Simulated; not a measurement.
# Stack of 1T-SnS2 under 1T-ZrS2, upper layer turned by 180° in a perpendicular field, part 2 of 4

Aim: how the stack of 1T-SnS2 under 1T-ZrS2, upper layer turned by 180° screens a field along its normal, and what the field does to its bands. A positive field points along +c.

Plane-wave DFT, PBE-D3(BJ), built-in PAW (the session's first sound run).

So far. Step 2 (Relaxing the slab): The lattice constant a goes from 3.690 to 3.656 Å.

## Step 3: Atoms held, field 0, start network

A sawtooth potential applies the field, turning back in the middle of the vacuum. With the dipole correction the typed value is the field outside the slab. The induced dipole is small, so the SCF threshold is tight.

The cell differs from the one that the last finished run ended in (c 46.966 → 26.822 Å).

input.yaml

```yaml
crystal:
  lattice:
    - [3.6555691233, 0.0, 0.0]
    - [-1.8277845616, 3.165815726, 0.0]
    - [0.0, 0.0, 26.8217863923]
  atoms:
    - { symbol: S, position: [0.6666666667, 0.3333333333, 0.33554812] }
    - { symbol: Sn, position: [0.0, 0.0, 0.3909830302] }
    - { symbol: S, position: [0.3333333333, 0.6666666667, 0.4463095761] }
    - { symbol: S, position: [0.6666666667, 0.3333333333, 0.5560959742] }
    - { symbol: Zr, position: [0.3333333333, 0.6666666667, 0.610228219] }
    - { symbol: S, position: [0.0, 0.0, 0.66445188] }
kpoints:
  mp_grid: { grid: [18, 18, 1] }
  band_path:
    path: [[0, 0, 0], [0.5, 0, 0], [0.33333333, 0.33333333, 0], [0, 0, 0]]
    npoints: 16
hamiltonian:
  xc: pbe
  dispersion: d3bj
scf:
  occupations: { method: fermi_dirac, width: 0.02585 }
  convergence: { dr2_threshold: 1.0e-10 }
efield:
  axis: 3
  dipole_correction: true
  ramp_position: 0.97
  ramp_width: 0.06
  amplitude: 0
output:
  dos: { projected: true, e_range: [-6, 5] }
  bader: true
  write_potential: true
  write_density: true
  volumetric_format: npy
  elf: true
```

Launch:

```bash
$ dft run input.yaml --threads 4 --pin off --max-ram 6144MiB --backend cpu --events-out ev --progress --plain --runs-dir out
```

Numbers of over 12 decimals in the logs are rounded to 6 here.

The program printed:

```text
[...]
Crystal: 6 atoms, lattice volume = 310.405 Å³
Basis set: ecut = 420 eV, 5957 PW (Γ)
Bands: 31, of which v1, the nominal top of the filled ones, is band 25 counted from 1 (24 counted from 0)
Symmetry: 6 space group operations
[...]
k-points: 37 of 324 (time reversal used)
[...]
SCF iter   1: F=—  HF=-13823.774532 eV  |F-HF|=—  |Δ(HF+E_count)|=         —  Δρ=9.48e-4  dr2=6.66e-3  ethr=1.77e-3  p=-0.006 e·Å  D=-3.23e-3 V/Å  ΔV_dip=0.09 eV  dr2_dipole=8.72e-4  V_vac-E_F(+/−)=5.82/5.73 eV  ⟨swp⟩=12.1  Hψ=6881  notcnv=0
efield: sawtooth ramp at fractional position 0.9700 (set: `efield.ramp_position`, or a place that a band, a saddle search or an elastic batch's reference lends), width 0.0600; the density the first Hamiltonian is built on has a dipole p = -0.006 e·Å; the dipole correction subtracts the counter field D = -3.23e-3 V/Å, which shifts the + side's vacuum level by +0.09 eV against the − side's; the planar-averaged density in the ramp window peaks in size at 8.7e-6 e/Å³
[...]
SCF iter   2: F=—  HF=-13823.773780 eV  |F-HF|=—  |Δ(HF+E_count)|=   7.52e-4  Δρ=5.78e-4  dr2=2.25e-3  ethr=1.33e-5  p=0.004 e·Å  D=2.24e-3 V/Å  ΔV_dip=-0.06 eV  dr2_dipole=2.61e-4  V_vac-E_F(+/−)=5.85/5.91 eV  ⟨swp⟩=2.2  Hψ=2081  notcnv=0  defer=61
[...]
SCF iter  11: F=-13823.774492 eV  HF=-13823.774492 eV  |F-HF|=1.82e-11  |Δ(HF+E_count)|=  3.07e-10  Δρ=6.92e-8  dr2=3.07e-11  ethr=1.00e-12  p=0.003 e·Å  D=1.52e-3 V/Å  ΔV_dip=-0.04 eV  dr2_dipole=3.96e-12  V_vac-E_F(+/−)=5.91/5.95 eV  ⟨swp⟩=9.9  Hψ=3407  notcnv=0
SCF 1 converged in 11 iterations: F = -13823.774492 eV  dr2 = 3.07e-11
[...]
NSCF: frozen V_eff on 49 k-points
efield: sawtooth ramp at fractional position 0.9700 (kept from the solve that this one continues, or follows in the run), width 0.0600; the density the first Hamiltonian is built on has a dipole p = 0.003 e·Å; the dipole correction subtracts the counter field D = 1.52e-3 V/Å, which shifts the + side's vacuum level by -0.04 eV against the − side's; the planar-averaged density in the ramp window peaks in size at 2.0e-7 e/Å³
[...]
SCF converged after 11 iterations
Free energy (F): -13823.774492 eV
[...]
Internal energy: -13823.774492 eV  (E = F + TS)
E sigma→0 (E₀):  -13823.774492 eV
Fermi energy:    -0.132104 eV
Dipole field:    D = 0.001517 V/Å  (p = 0.002602 e·Å, saw-weighted, corrected)
Work function:   Φ+ = 5.9135 eV   Φ− = 5.9542 eV
Levels:          The Fermi level and band energies are counted from a zero that moves with the ramp; work functions are not
[...]
--- Band table (eV; the first three rows and the last of 37) ---
  k-point 0: bands = [... 21 lower, -1.0376, -1.0376, -0.6527, -0.6527, 1.0434, 1.0434, 1.5646, 2.0580, ... 2 higher]
  k-point 1: bands = [... 21 lower, -1.0460, -0.9998, -0.8746, -0.7487, 1.0877, 1.1628, 1.6947, 2.1104, ... 2 higher]
  k-point 2: bands = [... 21 lower, -1.4008, -1.0122, -0.9388, -0.9187, 1.1141, 1.4455, 1.9351, 2.2300, ... 2 higher]
  k-point 36: bands = [... 21 lower, -2.4626, -2.3272, -1.5341, -1.5079, 1.6659, 1.7885, 2.5181, 2.5492, ... 2 higher]
--- Bader charges: 6 sites ---
  site symbol  charge [e]  shift [e]
     0      S     -0.7804     0.0007
     1     Sn      1.5583     0.0014
     2      S     -0.7771     0.0007
     3      S     -1.0401     0.0006
     4     Zr      2.0794     0.0012
     5      S     -1.0400     0.0006
  estimated error of the sums over rays = 7.0e-4 e
```

Run time: 20 s. Hardware: 4 threads of AMD EPYC 9R14 (Zen 4), shared host; peak memory 0.86 GiB.

In the SCF lines HF is the Harris–Foulkes energy and dr2 the Hartree energy of the density residual, in eV; the loop may stop once dr2 is under the threshold and the program's other checks hold. Hψ counts applications of the Hamiltonian.

This step gave:

```yaml
gap_on_the_k_mesh: 1.062 eV
dipole_along_the_normal: 0.002602 e·Å
gap_along_the_path: 1.062 eV
smallest_direct_gap_along_the_path: 1.610 eV
step_between_the_vacuum_levels: -0.04069 eV
ionisation_energy_upper_face: 6.434 eV
electron_affinity_upper_face: 5.372 eV
ionisation_energy_lower_face: 6.475 eV
gap_the_smaller_of_path_and_mesh: 1.062 eV
```

Running mean over a fixed 2.5 Å (it still follows the layers) of the planar mean; the ramp of the sawtooth is left out. Table of electron's electrostatic potential energy less the Fermi level by z:

```
z (Å)  electron's electrostatic potential energy less the Fermi level (eV)
  3.5                                                                 5.95
  4.0                                                                 5.95
  4.5                                                                 5.95
  5.0                                                                 5.95
  5.5                                                                 5.95
  6.0                                                                 5.93
  6.5                                                                 5.85
  7.0                                                                 5.45
  7.5                                                                 3.98
  8.0                                                                 1.82
  8.5                                                               -0.408
  9.0                                                                -2.28
  9.5                                                                -3.49
 10.0                                                                -4.13
 10.5                                                                -4.24
 11.0                                                                -4.13
 11.5                                                                -3.47
 12.0                                                                -2.26
 12.5                                                               -0.451
 13.0                                                                 1.26
 13.5                                                                 1.77
 14.0                                                                0.925
 14.5                                                                -1.13
 15.0                                                                -4.29
 15.5                                                                -7.51
 16.0                                                                -8.59
 16.5                                                                -8.69
 17.0                                                                -8.26
 17.5                                                                -5.92
 18.0                                                                -2.39
 18.5                                                                0.291
 19.0                                                                 2.62
 19.5                                                                 4.63
 20.0                                                                 5.64
 20.5                                                                 5.86
 21.0                                                                 5.90
 21.5                                                                 5.91
 22.0                                                                 5.91
 22.5                                                                 5.91
 23.0                                                                 5.91
 23.5                                                                 5.91
```

The density of states has structure finer than the step of the table below, so its rows give means over 0.25 eV, whole bins alone (the curve runs from -6 to 2.52 eV). Peaks (eV: height): -3.660: 10.7, -3.050: 10.9, -2.580: 17.8, -1.510: 11.1, -1.290: 15.0, -1.150: 12.2, -1.090: 13.9.

Density of states against energy, zero at the Fermi level of the run, which the smearing sets inside the gap; means over each step:

energy (eV), density of states (states/eV a cell) and a bar:
```
    -5.75        0.6 ##
    -5.50        0.0 
    -5.25        0.3 #
    -5.00        1.4 #####
    -4.75        2.6 #########
    -4.50        2.5 #########
    -4.25        3.4 ############
    -4.00        4.7 #################
    -3.75        5.4 ###################
    -3.50        6.2 ######################
    -3.25        4.2 ###############
    -3.00        7.7 ############################
    -2.75        5.2 ###################
    -2.50        7.7 ############################
    -2.25        2.8 ##########
    -2.00        3.5 ############
    -1.75        5.9 #####################
    -1.50        7.4 ###########################
    -1.25        8.3 ##############################
    -1.00        6.1 ######################
    -0.75        2.5 #########
    -0.50        0.1 
    -0.25        0.0 
     0.00        0.0 
     0.25        0.0 
     0.50        0.2 #
     0.75        1.2 ####
     1.00        2.2 ########
     1.25        3.5 #############
     1.50        3.3 ############
     1.75        4.2 ###############
     2.00        2.4 #########
     2.25        3.1 ###########
```

Projected DOS per atom over height of the atomic layer and energy from the Fermi level. Layers: S Sn S S Zr S from below.

Ten even steps from '_' (0.00 states/eV) to '@' (2.69 states/eV), each cell a mean:
```
________++__
::::::__--__
..::..__++__
__..____**__
________::__
____________
____________
____________
..__::::__::
@@__@@--__--
**__**++..++
::__::--..==
::__::::..==
--..::**==**
--::--====++
::..::++--++
....::==--==
......::::::
::::::....__
......______
____________
____..______
```
Columns: height of the atomic layer (Å) from 9 to 17.8 (not evenly spaced); rows upwards: energy from the Fermi level (eV) from -5.96 to 2.5.

The electronic bands at the labelled points (eV, zero at the Fermi level of the run, which the smearing sets inside the gap):

```
  point  band 22  band 23  band 24  band 25  band 26  band 27  band 28  band 29
      Γ    -0.91    -0.91    -0.52    -0.52     1.18     1.18     1.70     2.19
halfway    -1.43    -1.38    -0.90    -0.88     0.99     1.80     2.35     2.76
      M    -1.74    -1.47    -1.31    -1.07     0.54     0.89     2.92     3.23
halfway    -2.34    -1.85    -1.48    -1.23     1.26     1.57     2.84     2.93
      K    -2.33    -2.20    -1.40    -1.38     1.80     1.92     2.65     2.68
halfway    -1.97    -1.65    -1.14    -0.94     1.58     1.87     2.10     3.05
      Γ    -0.91    -0.91    -0.52    -0.52     1.18     1.18     1.70     2.19
```

Valence density in the ca plane at fractional y = 0.000, with atoms of Sn and S within 0.2 Å of it. It is the smooth field of the valence electrons, not physical close to the nuclei.

Values in units of 1e0 e/Å³, 6 rows by 16 columns, each cell a mean:
```
0.0 0.1 3.1 4.1 0.2 0.0 0.0 0.1 0.1 0.6 0.9 0.4 0.0 0.0 0.0 0.0
0.0 0.2 0.4 0.5 0.2 0.1 0.1 0.2 0.2 0.3 0.5 0.1 0.0 0.0 0.0 0.0
0.1 0.3 0.2 0.2 0.3 0.1 0.1 0.4 0.4 0.2 0.1 0.0 0.0 0.0 0.0 0.0
0.1 0.3 0.2 0.2 0.3 0.1 0.1 0.3 0.3 0.2 0.2 0.0 0.0 0.0 0.0 0.0
0.0 0.2 0.8 0.9 0.2 0.0 0.0 0.1 0.1 0.4 0.8 0.2 0.0 0.0 0.0 0.0
0.0 0.1 4.6 6.0 0.2 0.0 0.0 0.0 0.1 0.7 0.8 0.5 0.0 0.0 0.0 0.0
```
Columns run along c (16.0 Å, from fractional 0.28 to 0.88 of the cell), rows up along a (3.7 Å). Atoms in or near the plane, at fractional coordinates: Sn at (0.39, 0.00), S at (0.66, 0.00).

ELF in the ca plane at fractional y = 0.000, with atoms of Sn and S within 0.2 Å of it. It is the smooth field of the valence electrons, not physical close to the nuclei.

Values, 6 rows by 16 columns, each cell a mean:
```
0.00 0.00 0.00 0.00 0.00 0.00 0.03 0.18 0.15 0.17 0.16 0.02 0.03 0.10 0.23 0.71
0.00 0.00 0.00 0.00 0.00 0.04 0.29 0.49 0.29 0.31 0.48 0.15 0.26 0.51 0.15 0.52
0.00 0.00 0.00 0.00 0.01 0.14 0.60 0.72 0.33 0.39 0.72 0.30 0.48 0.74 0.21 0.13
0.00 0.00 0.00 0.00 0.00 0.11 0.54 0.69 0.33 0.38 0.69 0.27 0.44 0.71 0.19 0.21
0.00 0.00 0.00 0.00 0.00 0.02 0.17 0.36 0.25 0.27 0.35 0.09 0.16 0.36 0.16 0.65
0.00 0.00 0.00 0.00 0.00 0.00 0.02 0.15 0.11 0.14 0.13 0.01 0.01 0.06 0.26 0.67
```
Columns run along c (16.0 Å, from fractional 0.07 to 0.66 of the cell), rows up along a (3.7 Å). Atoms in or near the plane, at fractional coordinates: Sn at (0.39, 0.00).

Electrostatic potential energy in the ca plane at fractional y = 0.000, with atoms of Sn and S within 0.2 Å of it. With pseudopotentials it is smooth inside the atoms' cores, unlike the true potential.

Values in eV, 6 rows by 16 columns, each cell a mean:
```
  6   6   6   6   6   6   5  -1  -7  -8   1   5   5   4   2 -10
  6   6   6   6   6   6   5   1  -9  -7   2   5   4   2  -2  -3
  6   6   6   6   6   6   4  -1   1   1  -1   4   3  -2  -8  -4
  6   6   6   6   6   6   4   0  -1   0   0   4   4  -1  -6  -3
  6   6   6   6   6   6   5   1 -12 -11   2   5   5   3   0  -5
  6   6   6   6   6   6   5  -2  -4  -6   0   5   5   4   2 -12
```
Columns run along c (16.0 Å, from fractional 0.07 to 0.66 of the cell; values clipped at the 3rd and 97th percentile), rows up along a (3.7 Å). Atoms in or near the plane, at fractional coordinates: Sn at (0.39, 0.00).

The gap is 1.06 eV, with the valence edge 6.43 eV and the conduction edge 5.37 eV under the upper vacuum level.

## Step 4: Atoms held, field 0.05 V/Å

input.yaml, as its differences from that of step 3:

```diff
@@ -28,6 +28,4 @@
   ramp_width: 0.06
-  amplitude: 0
+  amplitude: 0.05
 output:
-  dos: { projected: true, e_range: [-6, 5] }
-  bader: true
   write_potential: true
@@ -35,2 +33 @@
   volumetric_format: npy
-  elf: true
```

The program printed:

```text
[...]
Crystal: 6 atoms, lattice volume = 310.405 Å³
Basis set: ecut = 420 eV, 5957 PW (Γ)
Bands: 31, of which v1, the nominal top of the filled ones, is band 25 counted from 1 (24 counted from 0)
Symmetry: 6 space group operations
[...]
k-points: 37 of 324 (time reversal used)
[...]
k-point 0: bands = [... 21 lower, -1.0633, -1.0633, -0.6276, -0.6276, 1.0687, 1.0687, 1.5458, 2.0764, ... 2 higher]
  k-point 1: bands = [... 21 lower, -1.0413, -1.0248, -0.8500, -0.7242, 1.1128, 1.1881, 1.6776, 2.1274, ... 2 higher]
  k-point 2: bands = [... 21 lower, -1.3789, -1.0121, -0.9256, -0.9192, 1.1393, 1.4709, 1.9190, 2.2463, ... 2 higher]
  k-point 36: bands = [... 21 lower, -2.4311, -2.3087, -1.5588, -1.5233, 1.6415, 1.8137, 2.5427, 2.5742, ... 2 higher]
[key lines of the parts left out:]
SCF converged after 15 iterations
Free energy (F): -13823.775393 eV
Fermi energy:    -0.112608 eV
Dipole field:    D = 0.019477 V/Å  (p = 0.033411 e·Å, saw-weighted, corrected)
```

Wall time 12 s (4 threads); peak memory 0.85 GiB; 46 s of CPU time.

The dipole is 0.0334 e·Å, 0.0308 e·Å from its value without field, and the gap 1.050 eV.

## Step 5: Atoms held, field -0.05 V/Å

input.yaml, as its differences from that of step 4:

```diff
@@ -28,3 +28,3 @@
   ramp_width: 0.06
-  amplitude: 0.05
+  amplitude: -0.05
 output:
```

The program printed:

```text
[...]
Crystal: 6 atoms, lattice volume = 310.405 Å³
Basis set: ecut = 420 eV, 5957 PW (Γ)
Bands: 31, of which v1, the nominal top of the filled ones, is band 25 counted from 1 (24 counted from 0)
Symmetry: 6 space group operations
[...]
k-points: 37 of 324 (time reversal used)
[...]
k-point 0: bands = [... 21 lower, -1.0121, -1.0121, -0.6778, -0.6778, 1.0180, 1.0180, 1.5818, 2.0408, ... 2 higher]
  k-point 1: bands = [... 21 lower, -1.0480, -0.9755, -0.8989, -0.7728, 1.0624, 1.1374, 1.7096, 2.0953, ... 2 higher]
  k-point 2: bands = [... 21 lower, -1.4206, -1.0248, -0.9511, -0.9060, 1.0888, 1.4201, 1.9480, 2.2166, ... 2 higher]
  k-point 36: bands = [... 21 lower, -2.4942, -2.3464, -1.5093, -1.4919, 1.6900, 1.7632, 2.4935, 2.5242, ... 2 higher]
[key lines of the parts left out:]
SCF converged after 14 iterations
Free energy (F): -13823.775132 eV
Fermi energy:    -0.152775 eV
Dipole field:    D = -0.016443 V/Å  (p = -0.028207 e·Å, saw-weighted, corrected)
```

Run time: 11 s. Hardware: 4 threads; peak memory 0.85 GiB.

The dipole is -0.0282 e·Å, -0.0308 e·Å from its value without field, and the gap 1.071 eV.

## Step 6: Atoms held, field 0.1 V/Å

input.yaml, as its differences from that of step 5:

```diff
@@ -26,5 +26,5 @@
   dipole_correction: true
-  ramp_position: 0.97
-  ramp_width: 0.06
-  amplitude: -0.05
+  ramp_position: 0.9534
+  ramp_width: 0.0932
+  amplitude: 0.1
 output:
```

The program printed:

```text
[...]
Crystal: 6 atoms, lattice volume = 310.405 Å³
Basis set: ecut = 420 eV, 5957 PW (Γ)
Bands: 31, of which v1, the nominal top of the filled ones, is band 25 counted from 1 (24 counted from 0)
Symmetry: 6 space group operations
[...]
k-points: 37 of 324 (time reversal used)
[...]
k-point 0: bands = [... 21 lower, -1.0891, -1.0891, -0.6025, -0.6025, 1.0939, 1.0939, 1.5256, 2.0957, ... 2 higher]
  k-point 1: bands = [... 21 lower, -1.0501, -1.0343, -0.8254, -0.6996, 1.1378, 1.2133, 1.6588, 2.1457, ... 2 higher]
  k-point 2: bands = [... 21 lower, -1.3560, -1.0246, -0.9116, -0.9073, 1.1643, 1.4961, 1.9005, 2.2646, ... 2 higher]
  k-point 36: bands = [... 21 lower, -2.3997, -2.2911, -1.5832, -1.5381, 1.6168, 1.8388, 2.5670, 2.5993, ... 2 higher]
[key lines of the parts left out:]
SCF converged after 14 iterations
Free energy (F): -13823.777834 eV
Fermi energy:    -0.094678 eV
Dipole field:    D = 0.037440 V/Å  (p = 0.064225 e·Å, saw-weighted, corrected)
```

It took 12 s on 4 threads; peak memory 0.85 GiB; 45 s of CPU time.

The dipole is 0.0642 e·Å, 0.0616 e·Å from its value without field, and the gap 1.035 eV.

## Step 7: Atoms held, field 0.2 V/Å

input.yaml, as its differences from that of step 6:

```diff
@@ -28,3 +28,3 @@
   ramp_width: 0.0932
-  amplitude: 0.1
+  amplitude: 0.2
 output:
```

The program printed:

```text
[...]
Crystal: 6 atoms, lattice volume = 310.405 Å³
Basis set: ecut = 420 eV, 5957 PW (Γ)
Bands: 31, of which v1, the nominal top of the filled ones, is band 25 counted from 1 (24 counted from 0)
Symmetry: 6 space group operations
[...]
k-points: 37 of 324 (time reversal used)
[...]
k-point 0: bands = [... 21 lower, -1.1411, -1.0977, -0.5527, -0.5527, 1.1438, 1.1438, 1.4822, 2.1361, ... 2 higher]
  k-point 1: bands = [... 21 lower, -1.1015, -1.0156, -0.7763, -0.6503, 1.1872, 1.2633, 1.6172, 2.1851, ... 2 higher]
  k-point 2: bands = [... 21 lower, -1.3090, -1.0667, -0.8817, -0.8673, 1.2138, 1.5460, 1.8584, 2.3052, ... 2 higher]
  k-point 36: bands = [... 21 lower, -2.3374, -2.2589, -1.6312, -1.5652, 1.5666, 1.8885, 2.6153, 2.6491, ... 2 higher]
[key lines of the parts left out:]
SCF converged after 13 iterations
Free energy (F): -13823.787337 eV
Fermi energy:    -0.064992 eV
Dipole field:    D = 0.073363 V/Å  (p = 0.125848 e·Å, saw-weighted, corrected)
```

Wall time 12 s (4 threads); peak memory 0.85 GiB.

The dipole is 0.126 e·Å, 0.123 e·Å from its value without field, and the gap 0.993 eV.

[end of part 2 of 4]

[Logs are printed without paths, hosts, clocks, repeated set-up lines and the standing remarks that a program may print on its own settings, such as how far it seeks lower states.]

[Hosts, paths, dates, database ids (printed as entryN), source tags and the programs' standing remarks are cut or masked in the printed files.]

[Maps of the electrostatic potential energy from the program leave out the sawtooth potential of an applied field or a dipole correction, so their vacuum need not be flat; planar profiles and work functions include it.]
